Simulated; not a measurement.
## Li3As (model cell, started as anti-ReO3 type): from the cell to its phonons

Task: relax Li3As (model cell, started as anti-ReO3 type), then find its harmonic phonons.

Main program and level: unnamed code; DFT PBEsol, scalar-relativistic, plane waves, PAW; PAW set soft_1.

The structure was built from a prototype and need not be the compound's stable phase.

## (1) The starting structure

It takes space group Pm-3m (No. 221, cubic). Conventional cell: a = 5.058 Å, b = 5.058 Å, c = 5.058 Å, α = 90.00°, β = 90.00°, γ = 90.00°. Nearest to As lie 6 Li at 2.53 Å. Nearest to Li lie 2 As at 2.53 Å. Farther neighbours are not listed.

## (2) Bringing the structure to rest

Harmonic phonons are second derivatives at a point where the forces vanish, and they are wanted at zero stress, so atoms and cell are relaxed first.

Input file input.yaml:

```yaml
crystal:
  lattice:
    - [5.058, 0.0, 0.0]
    - [0.0, 5.058, 0.0]
    - [0.0, 0.0, 5.058]
  atoms:
    - { symbol: As, position: [0.0, 0.0, 0.0] }
    - { symbol: Li, position: [0.5, 0.0, 0.0] }
    - { symbol: Li, position: [0.0, 0.5, 0.0] }
    - { symbol: Li, position: [0.0, 0.0, 0.5] }
kpoints:
  mp_grid: { grid: [6, 6, 6] }
hamiltonian:
  xc: pbesol
  pseudopotentials: { kind: paw, paw: { folder: soft_1 }, xc_functional: pbe }
scf:
  occupations: { method: gaussian, width: 0.02 }
output:
  forces: true
  stress: true
  eigenvalues: true
  write_density: true
  write_potential: true
  elf: true
  volumetric_format: npy
relax:
  adjacent_minimum: "off"
  f_tol: 0.005
  max_steps: 80
  cell: { stress_tol: 0.05 }
```

Launch:

```
$ dft run input.yaml --threads 4 --pin off --max-ram 10240MiB --backend cpu --events-out ev --progress --plain --runs-dir out
```

Numbers of over 12 decimals in the logs are rounded to 6 here.

The log of the run:

```text
Engine: dft, x86_64-unknown-linux-gnu
Pseudopotentials: kind: paw
Pseudopotential: As, paw, valence charge 15, recommended cutoff 420 eV (normal), soft_1/As.paw
Pseudopotential: Li, paw, valence charge 3, recommended cutoff 420 eV (normal), soft_1/Li.paw
Functional definition: PBEsol
  exchange = pbesol_x
  correlation = pbesol_c
Crystal: 4 atoms, lattice volume = 129.401 Å³
Basis set: ecut = 420 eV, 2517 PW (Γ), exchange–correlation on 72×72×72 points (8 copies of the dense FFT grid, shifted against one another)
Bands: 16, of which v1, the nominal top of the filled ones, is band 12 counted from 1 (11 counted from 0)
Symmetry: 48 space group operations
Space group: Pm-3m (ITA 221), of the structure as read, at distance tolerance 5.1e-5 Å
k-points: 20 of 216
Non-local potential: As, projectors of the file, l = 0: 2, l = 1: 2, l = 2: 3, l = 3: 1
Non-local potential: Li, projectors of the file, l = 0: 3, l = 1: 2, l = 2: 1
PAW form: soft (Blöchl's): semilocal exchange-correlation on the pseudo side does not see the compensation charge
PAW frozen core: As, regenerated for the run's functional, and the local potential with it (the file was generated under x = pbe(κ = 0.804, μ = 0.219515), c = pbe(β = 0.066725))
PAW one-centre angular grid: As, 590 points (default); XC on 64 Gauss nodes
PAW one-centre angular grid: Li, 110 points (default); XC on 64 Gauss nodes
Initial density: superposition of atomic densities (chi_scale 0.1, normalization cell, long waves kept (reshape's long-wave potential 0.02 eV rms))
Initial wavefunctions: pseudopotential atomic-orbital guess
Functional: x = pbesol(κ = 0.804, μ = 0.123457), c = pbesol(β = 0.046)
SCF iter   1: F=—  HF=-5424.337921 eV  |F-HF|=—  |Δ(HF+E_count)|=         —  Δρ=2.49e-2  dr2=2.02e0  ethr=3.10e-3  ⟨swp⟩=6.3  Hψ=1559  notcnv=0
preconditioner: auto → Resta (q_TF=auto, 2.060 Å⁻¹)  ε∞=2.6  [insulator: Δε(μ)=2.214 eV  Ē_g=7.239 eV  σ=0.020 eV  W_gap=1.00  n_scr=18 (ndim 8)  ℏωp=9.2 eV  f_vac=0.024  D(μ)=0.00/eV (n_scr^D=0)  ε∞_Penn≈2.6]
SCF iter   2: F=—  HF=-5423.869559 eV  |F-HF|=—  |Δ(HF+E_count)|=   4.68e-1  Δρ=1.37e-2  dr2=5.19e-1  ethr=3.10e-3  ⟨swp⟩=2.6  Hψ=587  notcnv=0
SCF iter   3: F=—  HF=-5423.747886 eV  |F-HF|=—  |Δ(HF+E_count)|=   1.22e-1  Δρ=2.68e-3  dr2=4.02e-2  ethr=2.16e-3  ⟨swp⟩=3.0  Hψ=581  notcnv=0
SCF iter   4: F=—  HF=-5423.741312 eV  |F-HF|=—  |Δ(HF+E_count)|=   6.57e-3  Δρ=1.12e-3  dr2=3.46e-3  ethr=1.67e-4  ⟨swp⟩=2.5  Hψ=590  notcnv=0
SCF iter   5: F=—  HF=-5423.742059 eV  |F-HF|=—  |Δ(HF+E_count)|=   7.47e-4  Δρ=5.40e-4  dr2=6.02e-4  ethr=1.44e-5  ⟨swp⟩=2.3  Hψ=587  notcnv=0
SCF iter   6: F=—  HF=-5423.743311 eV  |F-HF|=—  |Δ(HF+E_count)|=   1.25e-3  Δρ=8.39e-5  dr2=1.79e-5  ethr=2.51e-6  ⟨swp⟩=2.1  Hψ=465  notcnv=0
SCF iter   7: F=—  HF=-5423.743357 eV  |F-HF|=—  |Δ(HF+E_count)|=   4.52e-5  Δρ=2.41e-5  dr2=2.18e-6  ethr=7.47e-8  ⟨swp⟩=2.0  Hψ=531  notcnv=0
SCF iter   8: F=-5423.743362 eV  HF=-5423.743362 eV  |F-HF|=3.10e-7  |Δ(HF+E_count)|=   5.14e-6  Δρ=4.16e-6  dr2=4.74e-8  ethr=4.17e-10  ⟨swp⟩=7.2  Hψ=2146  notcnv=0
SCF 1 converged in 8 iterations: F = -5423.743362 eV  dr2 = 4.74e-8
  greatest PAW one-centre occupation: 1.000 electrons in one spin orbital (limit 2), on the Li atom at site 3 (counted from 0), in its partial waves of l = 0
relax step   1: F+E_penalty+E_count = -5423.74336207 eV  Δ(F+E_penalty+E_count) = +0.000e0 eV  max|allowed force component| = 1.717e-30 eV/Å  Δτ_max = 0.0000 Å  P = -1.649 GPa  Ω = 129.401 Å³  (8 SCF iters, dr2 threshold 1.00e-7 eV, accepted)
Crystal: 4 atoms, lattice volume = 119.180 Å³
Basis set: ecut = 420 eV, 2325 PW (Γ), exchange–correlation on 72×72×72 points (8 copies of the dense FFT grid, shifted against one another)
Initial density: handed on by an earlier stage of this run
Initial wavefunctions: those handed on with the density
iter 1 solved again at ethr=6.41e-5 eV; its pass at ethr=3.10e-3 eV (dr2=1.54e-2 eV) is discarded
SCF iter   1: F=—  HF=-5423.816767 eV  |F-HF|=—  |Δ(HF+E_count)|=         —  Δρ=1.83e-3  dr2=1.53e-2  ethr=6.41e-5  ⟨swp⟩=1.1  Hψ=1995  notcnv=0
preconditioner: auto → Resta (q_TF=auto, 2.089 Å⁻¹)  ε∞=3.0  [insulator: Δε(μ)=1.481 eV  Ē_g=6.819 eV  σ=0.020 eV  W_gap=1.00  n_scr=18 (ndim 8)  ℏωp=9.6 eV  f_vac=0.182  D(μ)=0.00/eV (n_scr^D=0)  ε∞_Penn≈3.0]
SCF iter   2: F=—  HF=-5423.814182 eV  |F-HF|=—  |Δ(HF+E_count)|=   2.59e-3  Δρ=1.06e-3  dr2=4.31e-3  ethr=6.38e-5  ⟨swp⟩=1.8  Hψ=353  notcnv=0
SCF iter   3: F=—  HF=-5423.814049 eV  |F-HF|=—  |Δ(HF+E_count)|=   1.33e-4  Δρ=3.33e-4  dr2=6.40e-4  ethr=1.80e-5  ⟨swp⟩=3.0  Hψ=580  notcnv=0
SCF iter   4: F=—  HF=-5423.814101 eV  |F-HF|=—  |Δ(HF+E_count)|=   5.18e-5  Δρ=1.36e-4  dr2=5.92e-5  ethr=2.67e-6  ⟨swp⟩=2.0  Hψ=500  notcnv=0
SCF iter   5: F=—  HF=-5423.814165 eV  |F-HF|=—  |Δ(HF+E_count)|=   6.45e-5  Δρ=5.70e-5  dr2=6.27e-6  ethr=2.47e-7  ⟨swp⟩=2.0  Hψ=512  notcnv=0
SCF iter   6: F=-5423.814193 eV  HF=-5423.814192 eV  |F-HF|=1.02e-6  |Δ(HF+E_count)|=   2.64e-5  Δρ=9.71e-6  dr2=1.70e-7  ethr=1.67e-9  ⟨swp⟩=8.1  Hψ=2222  notcnv=0
SCF 2 converged in 6 iterations: F = -5423.814193 eV  dr2 = 1.70e-7
relax step   2: F+E_penalty+E_count = -5423.81419255 eV  Δ(F+E_penalty+E_count) = -7.083e-2 eV  max|allowed force component| = 2.159e-30 eV/Å  Δτ_max = 0.0000 Å  P = -0.482 GPa  Ω = 119.180 Å³  energy of the carried Pulay correction = +3.050e-4 eV  (6 SCF iters, dr2 threshold 4.00e-7 eV, accepted)
Crystal: 4 atoms, lattice volume = 115.414 Å³
Basis set: ecut = 420 eV, 2301 PW (Γ), exchange–correlation on 72×72×72 points (8 copies of the dense FFT grid, shifted against one another)
iter 1 solved again at ethr=1.05e-5 eV; its pass at ethr=3.10e-3 eV (dr2=2.52e-3 eV) is discarded
SCF iter   1: F=—  HF=-5423.819575 eV  |F-HF|=—  |Δ(HF+E_count)|=         —  Δρ=7.56e-4  dr2=2.50e-3  ethr=1.05e-5  ⟨swp⟩=1.0  Hψ=1920  notcnv=0
preconditioner: auto → Resta (q_TF=auto, 2.100 Å⁻¹)  ε∞=3.0  [insulator: Δε(μ)=1.500 eV  Ē_g=6.881 eV  σ=0.020 eV  W_gap=1.00  n_scr=18 (ndim 8)  ℏωp=9.8 eV  f_vac=0.199  D(μ)=0.00/eV (n_scr^D=0)  ε∞_Penn≈3.0]
SCF iter   2: F=—  HF=-5423.819181 eV  |F-HF|=—  |Δ(HF+E_count)|=   3.94e-4  Δρ=4.31e-4  dr2=6.97e-4  ethr=1.04e-5  ⟨swp⟩=1.4  Hψ=335  notcnv=0
SCF iter   3: F=—  HF=-5423.819188 eV  |F-HF|=—  |Δ(HF+E_count)|=   7.28e-6  Δρ=1.39e-4  dr2=1.05e-4  ethr=2.90e-6  ⟨swp⟩=2.0  Hψ=500  notcnv=0
SCF iter   4: F=—  HF=-5423.819178 eV  |F-HF|=—  |Δ(HF+E_count)|=   9.69e-6  Δρ=5.86e-5  dr2=1.08e-5  ethr=4.37e-7  ⟨swp⟩=2.0  Hψ=500  notcnv=0
SCF iter   5: F=—  HF=-5423.819197 eV  |F-HF|=—  |Δ(HF+E_count)|=   1.84e-5  Δρ=2.33e-5  dr2=1.00e-6  ethr=4.49e-8  ⟨swp⟩=3.0  Hψ=500  notcnv=0
SCF iter   6: F=-5423.819201 eV  HF=-5423.819201 eV  |F-HF|=1.45e-7  |Δ(HF+E_count)|=   4.29e-6  Δρ=3.96e-6  dr2=2.65e-8  ethr=1.67e-9  ⟨swp⟩=10.6  Hψ=2251  notcnv=0
SCF 3 converged in 6 iterations: F = -5423.819201 eV  dr2 = 2.65e-8
relax step   3: F+E_penalty+E_count = -5423.81920122 eV  Δ(F+E_penalty+E_count) = -5.009e-3 eV  max|allowed force component| = 7.003e-31 eV/Å  Δτ_max = 0.0000 Å  P = +0.081 GPa  Ω = 115.414 Å³  energy of the carried Pulay correction = +4.238e-4 eV  (6 SCF iters, dr2 threshold 4.00e-7 eV, accepted)
[...]
relax step   4: F+E_penalty+E_count = -5423.81931227 eV  Δ(F+E_penalty+E_count) = -1.110e-4 eV  max|allowed force component| = 4.047e-31 eV/Å  Δτ_max = 0.0000 Å  P = -0.003 GPa  Ω = 115.942 Å³  energy of the carried Pulay correction = +4.069e-4 eV  (6 SCF iters, dr2 threshold 1.65e-8 eV, accepted)
Initial wavefunctions: pseudopotential atomic-orbital guess (no wavefunctions were taken with the density)
iter 1 solved again at ethr=1.10e-7 eV; its pass at ethr=3.10e-3 eV (dr2=2.64e-5 eV) is discarded
SCF iter   1: F=—  HF=-5423.818977 eV  |F-HF|=—  |Δ(HF+E_count)|=         —  Δρ=2.76e-5  dr2=2.23e-7  ethr=1.10e-7  ⟨swp⟩=3.0  Hψ=2374  notcnv=0
preconditioner: auto → Resta (q_TF=auto, 2.098 Å⁻¹)  ε∞=3.0  [insulator: Δε(μ)=1.480 eV  Ē_g=6.853 eV  σ=0.020 eV  W_gap=1.00  n_scr=18 (ndim 8)  ℏωp=9.8 eV  f_vac=0.214  D(μ)=0.00/eV (n_scr^D=0)  ε∞_Penn≈3.0]
SCF iter   2: F=—  HF=-5423.818952 eV  |F-HF|=—  |Δ(HF+E_count)|=   2.54e-5  Δρ=1.66e-5  dr2=1.18e-7  ethr=9.29e-10  ⟨swp⟩=2.0  Hψ=500  notcnv=0
SCF iter   3: F=—  HF=-5423.818952 eV  |F-HF|=—  |Δ(HF+E_count)|=   2.14e-7  Δρ=5.04e-6  dr2=1.03e-8  ethr=4.91e-10  ⟨swp⟩=2.0  Hψ=400  notcnv=0
SCF iter   4: F=—  HF=-5423.818952 eV  |F-HF|=—  |Δ(HF+E_count)|=   1.31e-8  Δρ=7.25e-7  dr2=2.74e-10  ethr=4.31e-11  ⟨swp⟩=2.0  Hψ=500  notcnv=0
SCF iter   5: F=-5423.818952 eV  HF=-5423.818952 eV  |F-HF|=5.09e-11  |Δ(HF+E_count)|=  2.90e-10  Δρ=7.62e-8  dr2=8.43e-12  ethr=1.00e-12  ⟨swp⟩=5.2  Hψ=1286  notcnv=0
SCF 5 converged in 5 iterations: F = -5423.818952 eV  dr2 = 8.43e-12
  greatest PAW one-centre occupation: 1.000 electrons in one spin orbital (limit 2), on the Li atom at site 2 (counted from 0), in its partial waves of l = 0
relax step   5: F+E_penalty+E_count = -5423.81895202 eV  Δ(F+E_penalty+E_count) = +3.602e-4 eV  max|allowed force component| = 1.445e-30 eV/Å  Δτ_max = 0.0000 Å  P = -0.004 GPa  Ω = 115.942 Å³  stress off target by 4.23e-3 GPa  SCF on the basis re-selected at this cell (its energy is not comparable with the rows above)  (5 SCF iters)
basis re-selected at this cell: Δ(F+E_penalty+E_count) = +3.602e-4 eV, ΔP = -0.001 GPa vs the last step (what re-selecting the basis moved, of the pressure what is left beyond the Pulay correction that the steps carried, after the strain that the cell walked since its last selection, with what the two solves' SCF thresholds leave and, on support functions, any second-order correction that the steps lacked; it is no m [...]
SCF converged after 5 iterations
Free energy (F): -5423.818952 eV
Harris-Foulkes:  -5423.818952 eV  (|F-HF|=5.09e-11)
Internal energy: -5423.818952 eV  (E = F + TS)
E sigma→0 (E₀):  -5423.818952 eV
Fermi energy:    0.614831 eV
--- Per-component energies (eV) ---
  E_band       = -617.675929
  E_kinetic    = 146.718334
  E_local      = -3647.285526  (includes V_loc(G=0)·N_el)
  E_nonlocal   = -450.762330
  E_hartree    = 1801.713459
  E_xc         = -95.731508
  E_vxc        = -107.166240  (∫ρ·V_xc dr)
  E_paw        = -2039.033121  (= ΣΔE_a)
  E_vpaw       = -162.607955  (= ΣTr[D̂ρ^β])
  E_aug_tail   = 0.000774  (compensation charges beyond the density's cutoff)
  E_ewald      = -1140.405464
  E_core_change = 0.966430  (= ΣΔE_core)
  E_smearing   = -0.000000  (= −TS)
  E_closure    = 0.000000  (closes the sum)
  Σ components = -5423.818952   (vs F -5423.818952, Δ=0.00e0)
--- Forces (eV/Å), atoms counted from 1 ---
  atom   1  As    -0.00000000    -0.00000000    -0.00000000
  atom   2  Li     0.00000000     0.00000000    -0.00000000
  atom   3  Li    -0.00000000     0.00000000     0.00000000
  atom   4  Li    -0.00000000     0.00000000     0.00000000
  max |Σ_I F_I| component: 1.04e-30 eV/Å
--- Stress (GPa, compression-positive) ---
       -0.004231       0.000000      -0.000000
        0.000000      -0.004231       0.000000
       -0.000000       0.000000      -0.004231
  P = ⅓ Tr σ = -0.0042 GPa (-0.042 kbar)
--- Band table (eV; the first three rows and the last of 20) ---
  k-point 0: bands = [... 8 lower, -8.4722, -0.5698, -0.5698, -0.5698, 1.3545, 5.3972, 5.3972, 7.0849]
  k-point 1: bands = [... 8 lower, -8.4727, -0.8298, -0.5160, -0.5160, 1.8102, 5.1868, 5.4788, 6.4907]
  k-point 2: bands = [... 8 lower, -8.4738, -1.1875, -0.4005, -0.4005, 2.6682, 4.6609, 5.5814, 5.5814]
  k-point 19: bands = [... 8 lower, -8.5121, -0.3275, -0.3275, -0.3275, 2.5354, 2.5354, 2.5354, 4.9765]
--- Relaxed structure (4 steps of the walk, 4 accepted, 1 SCFs on fresh bases) ---
  F+E_penalty+E_count = -5423.81895202 eV   max|allowed force component| = 1.445e-30 eV/Å   (the final SCF, on the basis selected at the relaxed cell)
  cell:  # Å, volume = 115.9422 Å³
    - [4.876189, 0, 0]
    - [0, 4.876189, 0]
    - [0, 0, 4.876189]
  atoms:
    - { symbol: As, position: [0, 0, 0] }
    - { symbol: Li, position: [0.500000, 0, 0] }
    - { symbol: Li, position: [0, 0.500000, 0] }
    - { symbol: Li, position: [0, 0, 0.500000] }
```

It took 3.5 s on 4 threads of Intel Xeon Platinum 8488C (Sapphire Rapids), shared host; peak memory 0.57 GiB.

The steps of the relaxation:

```
step  energy less that of the first step (eV)  largest force component (eV/Å)  pressure (GPa)  volume (Å³)
   1                                   0.0000                          0.0000           -1.65       129.40
   2                                  -0.0708                          0.0000           -0.48       119.18
   3                                  -0.0758                          0.0000            0.08       115.41
   4                                  -0.0759                          0.0000            0.00       115.94
  5*                                  -0.0756                          0.0000            0.00       115.94
```

Relaxation steps marked * repeat the geometry before them on a plane-wave basis chosen anew for their cell, so energy and pressure can jump there.

The run keeps the 48 symmetry operations that it works with, so distortions that break them were not tested.

```
conventional cell, symmetrised  before  after   change
                         a (Å)   5.058  4.876   -3.6 %
                         b (Å)   5.058  4.876   -3.6 %
                         c (Å)   5.058  4.876   -3.6 %
              volume (Å³/atom)   32.35  28.99  -10.4 %
```

The relaxed structure:

```
As Li
1.0
     4.87619    0.00000    0.00000
     0.00000    4.87619    0.00000
     0.00000    0.00000    4.87619
As Li
1 3
Direct
  0.00000 0.00000 0.00000
  0.50000 0.00000 0.00000
  0.00000 0.50000 0.00000
  0.00000 0.00000 0.50000
```

Numbers from this step:

- pressure: -0.004231 GPa
- gap on the k-mesh: 1.480 eV
- volume per atom: 28.99 Å³
- direct gap on mesh: 1.924 eV

Valence density in the ac plane at fractional y = 0.000, with atoms of As and Li within 0.2 Å of it. It is the smooth field of the valence electrons, not physical close to the nuclei.

Values in e/Å³, 13 rows by 14 columns, each cell a mean:
```
20  6  1  0  0  0  3  4  1  0  0  1  2 12
 2  1  0  0  0  0  0  0  0  0  0  0  1  1
 0  0  0  0  0  0  0  0  0  0  0  0  0  0
 0  0  0  0  0  0  0  0  0  0  0  0  0  0
 0  0  0  0  0  0  0  0  0  0  0  0  0  0
 5  1  0  0  0  0  0  0  0  0  0  0  0  3
 7  2  0  0  0  0  0  0  0  0  0  0  0  4
 2  0  0  0  0  0  0  0  0  0  0  0  0  1
 0  0  0  0  0  0  0  0  0  0  0  0  0  0
 0  0  0  0  0  0  0  0  0  0  0  0  0  0
 1  1  0  0  0  0  0  0  0  0  0  0  0  1
 8  3  1  0  0  0  1  2  0  0  0  0  1  5
35 10  1  0  0  0  5  7  2  0  0  1  3 21
```
Columns run along a (4.9 Å), rows up along c (4.9 Å). Atoms in or near the plane, at fractional coordinates: As at (0.00, 0.00), Li at (0.50, 0.00), Li at (0.00, 0.50).

Electrostatic potential energy in the ac plane at fractional y = 0.000, with atoms of As and Li within 0.2 Å of it. With pseudopotentials it is smooth inside the atoms' cores, unlike the true potential.

Ten even steps from '_' (-31 eV) to '@' (8 eV), each cell a mean:
```
@@##==####++..__::####++==@@
====**%%%%##++++**##%%##====
**##%%%%%%%%####%%%%%%%%##**
##%%%%%%%%%%%%%%%%%%%%%%%%##
++**##%%%%%%%%%%%%%%%%%%##++
__::**%%%%%%%%%%%%%%%%##++..
__..**%%%%%%%%%%%%%%%%##==__
::==##%%%%%%%%%%%%%%%%%%**--
####%%%%%%%%%%%%%%%%%%%%%%##
####%%%%%%%%%%%%%%%%%%%%%%##
==++##%%%%####**##%%%%%%**==
%%++==##%%**--::==##%%**==##
@@%%==**##==____..**##++++@@
```
Columns run along a (4.9 Å; values clipped at the 3rd and 97th percentile), rows up along c (4.9 Å). Atoms in or near the plane, at fractional coordinates: As at (0.00, 0.00), Li at (0.50, 0.00), Li at (0.00, 0.50).

ELF in the ac plane at fractional y = 0.000, with atoms of As and Li within 0.2 Å of it. It is the smooth field of the valence electrons, not physical close to the nuclei.

Ten even steps from '0' (0.02) to '9' (0.96), each cell a mean:
```
13675068317751
56786101037775
77876200047877
56776300146765
11233100123211
73000000000006
95000000000018
31011100011102
23454200135542
77776300157777
67786100047777
24775035127763
02674189417740
```
Columns run along a (4.9 Å), rows up along c (4.9 Å). Atoms in or near the plane, at fractional coordinates: As at (0.00, 0.00), Li at (0.50, 0.00), Li at (0.00, 0.50).

In this step the volume went from 32.35 to 28.99 Å³/atom.

## (3) Bringing the structure to rest

The relaxation is repeated from its end on the same settings, as a check that it has come to rest.

Edit input.yaml of step 2 so:

```diff
@@ -2,5 +2,5 @@
   lattice:
-    - [5.058, 0.0, 0.0]
-    - [0.0, 5.058, 0.0]
-    - [0.0, 0.0, 5.058]
+    - [4.8761888515, 0.0, 0.0]
+    - [0.0, 4.8761888515, 0.0]
+    - [0.0, 0.0, 4.8761888515]
   atoms:
```

The log of the run:

```text
[...]
Crystal: 4 atoms, lattice volume = 115.942 Å³
Basis set: ecut = 420 eV, 2301 PW (Γ), exchange–correlation on 72×72×72 points (8 copies of the dense FFT grid, shifted against one another)
Bands: 16, of which v1, the nominal top of the filled ones, is band 12 counted from 1 (11 counted from 0)
Symmetry: 48 space group operations
[...]
k-points: 20 of 216
[...]
--- Relaxed structure (1 steps of the walk, 1 accepted, 1 SCFs on fresh bases) ---
[...]
cell:  # Å, volume = 115.9422 Å³
    - [4.8761888515, 0.0, 0.0]
    - [0.0, 4.8761888515, 0.0]
    - [0.0, 0.0, 4.8761888515]
  atoms:
    - { symbol: As, position: [0.0, 0.0, 0.0] }
    - { symbol: Li, position: [0.5, 0.0, 0.0] }
    - { symbol: Li, position: [0.0, 0.5, 0.0] }
    - { symbol: Li, position: [0.0, 0.0, 0.5] }
[key lines of the parts left out:]
SCF converged after 6 iterations
Free energy (F): -5423.818952 eV
Fermi energy:    0.614826 eV
P = ⅓ Tr σ = -0.0042 GPa (-0.042 kbar)
```

The job ended after 2 s (4 threads; peak memory 0.55 GiB; 6.1 s of CPU time).

Little changed from the start: no atom moved by 0.005 Å and no cell edge by 0.1 %.

This step gave:

- pressure: -0.004225 GPa

In this step the volume went from 28.99 to 28.99 Å³/atom.

## (4) Tight relaxation, k-mesh 6×6×6

Phonons need a cell at rest on their own settings, so the relaxation is repeated with tight tolerances on forces and stress on the k mesh and occupations of the first response run.

input.yaml, the sections that differ from step 3:

```yaml
scf:
  occupations: { method: fixed }
output:
  forces: true
  stress: true
  eigenvalues: true
relax:
  adjacent_minimum: "off"
  f_tol: 0.001
  max_steps: 60
  cell: { stress_tol: 0.01 }
# crystal, kpoints, hamiltonian: as in step 3
```

The log of the run:

```text
[...]
Crystal: 4 atoms, lattice volume = 115.942 Å³
Basis set: ecut = 420 eV, 2301 PW (Γ), exchange–correlation on 72×72×72 points (8 copies of the dense FFT grid, shifted against one another)
Bands: 16, of which v1, the nominal top of the filled ones, is band 12 counted from 1 (11 counted from 0)
Symmetry: 48 space group operations
[...]
k-points: 20 of 216
[...]
--- Relaxed structure (1 steps of the walk, 1 accepted, 1 SCFs on fresh bases) ---
[...]
cell:  # Å, volume = 115.9422 Å³
    - [4.8761888515, 0.0, 0.0]
    - [0.0, 4.8761888515, 0.0]
    - [0.0, 0.0, 4.8761888515]
  atoms:
    - { symbol: As, position: [0.0, 0.0, 0.0] }
    - { symbol: Li, position: [0.5, 0.0, 0.0] }
    - { symbol: Li, position: [0.0, 0.5, 0.0] }
    - { symbol: Li, position: [0.0, 0.0, 0.5] }
[key lines of the parts left out:]
SCF converged after 7 iterations
Free energy (F): -5423.818952 eV
Fermi energy:    -0.125160 eV
P = ⅓ Tr σ = -0.0042 GPa (-0.042 kbar)
```

Elapsed: 1.7 s, on 4 threads; peak memory 0.52 GiB.

Little changed from the start: no atom moved by 0.005 Å and no cell edge by 0.1 %.

This step gave:

```
pressure : -0.004228 GPa
```

The forces vanish by symmetry and the pressure is -0.004 GPa, within the tolerances set. The cell now holds 28.99 Å³/atom.

(Part 1 of 3 ends here.)

[Logs are printed without paths, hosts, clocks, repeated set-up lines and the standing remarks that a program may print on its own settings, such as how far it seeks lower states.]

[Hosts, paths, dates, database ids (printed as entryN), source tags and the programs' standing remarks are cut or masked in the printed files.]
